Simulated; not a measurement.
Records of electronic-structure calculations.

```xyz
7
Lattice="5.563 0.000 0.000 0.000 5.563 0.000 0.000 0.000 5.657" Properties=species:S:1:pos:R:3 pbc="T T T" subject="V2CdSe4: relaxing a made-up structure" method="DFT, PBEsol, plane-wave PAW, files of the set soft_1, scalar-relativistic, ferromagnetic start, cell and ions relaxed at zero pressure; PAW set soft_1" program="unnamed code" settings="cutoff 420 eV, 5×5×5 k-mesh, Fermi-Dirac occupations, smearing width 0.05 eV, collinear spin, PAW set soft 1, starting moments 0 0 0 0 0 2 2 μB" cost="1 run, 1.8 min in all on 4 threads of Arm Neoverse V1, shared host (the runs of this entry)" notes="The run is spin-polarised, with a total moment of 4.00 μB a cell (absolute 4.85)." space_group_relaxed="P-42m" conventional_cell="a = 5.563, b = 5.563, c = 5.657 Å; α = 90.0°, β = 90.0°, γ = 90.0°" volume_per_atom="25.01 Å³ (guess 26.53)" total_moment="4.00 μB in the cell of 7 atoms"
Cd    0.000    0.000    0.000
Se    4.025    4.025    1.474
Se    1.539    4.025    4.183
Se    1.539    1.539    1.474
Se    4.025    1.539    4.183
V     0.000    2.782    2.828
V     2.782    0.000    2.828
```

[Logs are printed without paths, hosts, clocks, repeated set-up lines and the standing remarks that a program may print on its own settings, such as how far it seeks lower states.]

[Hosts, paths, dates, database ids (printed as entryN), source tags and the programs' standing remarks are cut or masked in the printed files.]
